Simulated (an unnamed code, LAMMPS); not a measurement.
**A faulty run on glassy 38BaO-62TiO2 (mol %) (110 atoms)**

Program: the unnamed code. The cell: 16 Ba, 26 Ti and 68 O.

input.yaml

```yaml
crystal:
  lattice:
    - [11.80797, 0.0, 0.0]
    - [0.0, 11.80797, 0.0]
    - [0.0, 0.0, 11.80797]
  atoms:
    - { symbol: Ba, position: [0.82589, 0.38798, 0.58967] }
    - { symbol: Ba, position: [0.477, 0.21936, 0.36962] }
    - { symbol: Ba, position: [0.7265, 0.97817, 0.60758] }
    - { symbol: Ba, position: [0.00835, 0.20094, 0.15562] }
    - { symbol: Ba, position: [0.3183, 0.72242, 0.32718] }
    - { symbol: Ba, position: [0.33178, 0.38392, 0.89268] }
    - { symbol: Ba, position: [0.27753, 0.88393, 0.8649] }
    - { symbol: Ba, position: [0.53554, 0.05563, 0.85779] }
    - { symbol: Ba, position: [0.83705, 0.68672, 0.67603] }
    - { symbol: Ba, position: [0.94195, 0.86596, 0.87447] }
    - { symbol: Ba, position: [0.64134, 0.41836, 0.87096] }
    - { symbol: Ba, position: [0.48381, 0.70943, 0.65554] }
    - { symbol: Ba, position: [0.27101, 0.1877, 0.66462] }
    - { symbol: Ba, position: [0.93357, 0.88149, 0.35484] }
    - { symbol: Ba, position: [0.23653, 0.40563, 0.2511] }
    - { symbol: Ba, position: [0.84653, 0.43383, 0.21518] }
    - { symbol: Ti, position: [0.14736, 0.82249, 0.57517] }
    - { symbol: Ti, position: [0.55006, 0.51083, 0.16527] }
    [... 86 atom lines left out ...]
    - { symbol: O, position: [0.68745, 0.49731, 0.3541] }
    - { symbol: O, position: [0.88425, 0.58847, 0.46395] }
    - { symbol: O, position: [0.66084, 0.58952, 0.53645] }
    - { symbol: O, position: [0.13112, 0.04415, 0.02662] }
    - { symbol: O, position: [0.24924, 0.60898, 0.88144] }
    - { symbol: O, position: [0.47934, 0.29386, 0.73282] }
kpoints:
  mp_grid: { grid: [1, 1, 1] }
hamiltonian:
  xc: scan0x
scf:
  occupations: { method: gaussian, width: 0.05 }
  max_iter: 80
output:
  forces: true
```

Launch:

```bash
$ dft run input.yaml --threads 4 --pin off --max-ram 8192MiB --backend cpu --events-out ev --progress --plain --runs-dir out
```

Output:

```text
Error: YAML parse error: error: line 120 column 7: hamiltonian.xc: unknown variant `scan0x`, expected one of `lda`, `lda-pw`, `pw92`, `pbe`, `pbesol`, `rpbe`, `revpbe`, `blyp`, `pbe0`, `revpbe0`, `b3lyp`, `b3lyp5`, `hse06`, `wpbeh`, `hiss`, `lc_wpbe`, `cam_b3lyp`, `hf`, `r2scan`, `r2scanh`, `r2scan0`, `r2scan50`
   --> <input>:120:7
    |
118 |   mp_grid: { grid: [1, 1, 1] }
119 | hamiltonian:
120 |   xc: scan0x
    |       ^ hamiltonian.xc: unknown variant `scan0x`, expected one of `lda`, `lda-pw`, `pw92`, `pbe`, `pbesol`, `rpbe`, `revpbe`, `blyp`, `pbe0`, `revpbe0`, `b3lyp`, `b3lyp5`, `hse06`, `wpbeh`, `hiss`, `lc_wpbe`, `cam_b3lyp`, `hf`, `r2scan`, `r2scanh`, `r2scan0`, `r2scan50`
121 | scf:
122 |   occupations: { method: gaussian, width: 0.05 }
    |
```

Wall time 0.03 s (4 threads of Intel Xeon Platinum 8259CL at 2.50GHz (Skylake/Cascade Lake), shared host); peak memory 0.028 GiB.

**Question.** What is wrong with this input, and how is it mended?

An unknown functional: hamiltonian.xc = "scan0x".

The fix is to type the functional by a name that the program lists.

The program refused it before any cycle.

[Logs are printed without paths, hosts, clocks, repeated set-up lines and the standing remarks that a program may print on its own settings, such as how far it seeks lower states.]

[Hosts, paths, dates, database ids (printed as entryN), source tags and the programs' standing remarks are cut or masked in the printed files.]
